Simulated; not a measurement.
Consider Mo wire along [100], 16 atoms a period.

The cell holds 16 atoms: 16 Mo. Its edges and angles: a = 16.280 Å, b = 16.280 Å, c = 3.083 Å, α = 90.0°, β = 90.0°, γ = 90.0°. Vacuum lies along a and b. The structure's axis is c.

```xyz
16
Lattice="16.2800 0.0000 0.0000 0.0000 16.2800 0.0000 0.0000 0.0000 3.0834" Properties=species:S:1:pos:R:3
Mo    3.6603    8.1400    0.0000
Mo    6.5962    5.0110    0.0000
Mo    6.5625    8.1400    0.0000
Mo    6.5962   11.2690    0.0000
Mo    9.6838    5.0110    0.0000
Mo    9.7175    8.1400    0.0000
Mo    9.6838   11.2690    0.0000
Mo   12.6197    8.1400    0.0000
Mo    5.0110    6.5962    1.5417
Mo    5.0110    9.6838    1.5417
Mo    8.1400    3.6603    1.5417
Mo    8.1400    6.5625    1.5417
Mo    8.1400    9.7175    1.5417
Mo    8.1400   12.6197    1.5417
Mo   11.2690    6.5962    1.5417
Mo   11.2690    9.6838    1.5417
```

Method: DFT PBE, plane waves, PAW; bands of a perfect wire; PAW set soft_1. Settings: cutoff 420 eV, 1×1×26 k-mesh, Fermi-Dirac occupations, smearing width 0.05 eV, PAW set soft 1.

Give the electronic bands at this level of theory.

An even count of 224 valence electrons could fill 112 bands, but bands overlap in energy here, so the system is a metal. Of the bands kept, 5 cross the Fermi level on this path.

The electronic bands at the labelled points (eV, zero at the Fermi level; # counts the bands kept):

| point | #45 | #46 | #47 | #48 | #49 | #50 | #51 | #52 |
| --- | --- | --- | --- | --- | --- | --- | --- | --- |
| Γ | -0.43 | -0.35 | -0.32 | -0.32 | -0.17 | -0.17 | 0.18 | 0.21 |
| halfway | -0.84 | -0.78 | -0.10 | -0.10 | 0.31 | 0.35 | 0.35 | 0.41 |
| Z | -0.28 | -0.28 | 0.12 | 0.12 | 0.82 | 0.82 | 0.87 | 0.87 |

Measured cost: 97 s on 4 threads of Intel Xeon Platinum 8488C (Sapphire Rapids), shared host (SCF, bands and DOS, PBE, Mo, 16 atoms, k-mesh 1×1×26, cutoff 420 eV).

[Logs are printed without paths, hosts, clocks, repeated set-up lines and the standing remarks that a program may print on its own settings, such as how far it seeks lower states.]

[Hosts, paths, dates, database ids (printed as entryN), source tags and the programs' standing remarks are cut or masked in the printed files.]
